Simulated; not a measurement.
# Nb2NOS MXene bilayer, AA: dipole of the cell against applied field, fitted and tested on a withheld row

System: Nb2NOS MXene bilayer, AA, 2 S, 4 Nb, 2 N and 2 O in the cell. Cell as run: a = 3.199, b = 3.199, c = 30.829 Å, angles 90.0, 90.0, 120.0°, 10 atoms. From the study “Nb2NOS MXene bilayer (AA) in a perpendicular field”.

Method: plane-wave DFT, r2SCAN-D4, built-in PAW; response to a field along the normal, atoms held. The program's warnings: xc potential rough in thin density. There is no gap over 0.03 eV, with or without the field. The first relaxation ran with spin and lost its moment, and the later runs have none; other magnetic states were not tried. Spin-orbit coupling is left out.

Computed values, one withheld:

```
applied field (V/Å)  dipole of the cell (e·Å)
              -0.05                   -0.0286
                  0                    0.0062
               0.05                    0.0411
                0.1                    0.0759
                0.2                         ?
                0.3                    0.2154
```

**Question.** Fit the rows given and predict the dipole of the cell at applied field = 0.2 V/Å.

**Law.** In a weak field the induced dipole is proportional to the field, so the points should lie on a straight line whose intercept is the permanent dipole. In symbols, p = c0 + c1 F, with dipole of the cell in e·Å.

**Fit.** Least squares on 5 rows: the means are 0.08 for F and 0.062 for the value; the sums about the means are Sxx = 0.073 and Sxy = 0.050895. So c1 = Sxy/Sxx = 0.697192 and c0 = 0.062 − c1 × 0.08 = 0.0062247.

```
applied field (V/Å)  computed       fit  computed − fit
              -0.05   -0.0286  -0.02863         0.00003
                  0    0.0062   0.00622        -0.00002
               0.05    0.0411   0.04108         0.00002
                0.1    0.0759   0.07594        -0.00004
                0.3    0.2154   0.21538         0.00002
```

The slope, 0.697 e Å²/V, is the response of the cell; times 14.40 eV Å it is a polarisability volume α of 10 Å³. Over the cell's area of 8.863 Å², 4πα/A = 14.2 Å, which in a slab model is d (1 − 1/ε).

**Prediction.** At applied field = 0.2 V/Å the law predicts 0.14566 e·Å. The computed value is 0.1456 e·Å, within one unit of its last digit of the prediction. The row lies between fitted rows, so this is an interpolation. The miss is of the size of the rounding of the printed values.

Wall times in the study that this comes from, which may hold more runs than are used here (r2SCAN-D4, Nb2SNO, 10 atoms, k-mesh 18×18×1, cutoff 500 eV), all on 4 threads of Intel Xeon Platinum 8259CL at 2.50GHz (Skylake/Cascade Lake), shared host:

| run | runs | wall time |
| --- | --- | --- |
| SCF, bands and DOS | 2 | 77 to 81 s each |
| SCF and bands | 4 | 49 to 50 s each |

[Logs are printed without paths, hosts, clocks, repeated set-up lines and the standing remarks that a program may print on its own settings, such as how far it seeks lower states.]

[Hosts, paths, dates, database ids (printed as entryN), source tags and the programs' standing remarks are cut or masked in the printed files.]

[Maps of the electrostatic potential energy from the program leave out the sawtooth potential of an applied field or a dipole correction, so their vacuum need not be flat; planar profiles and work functions include it.]
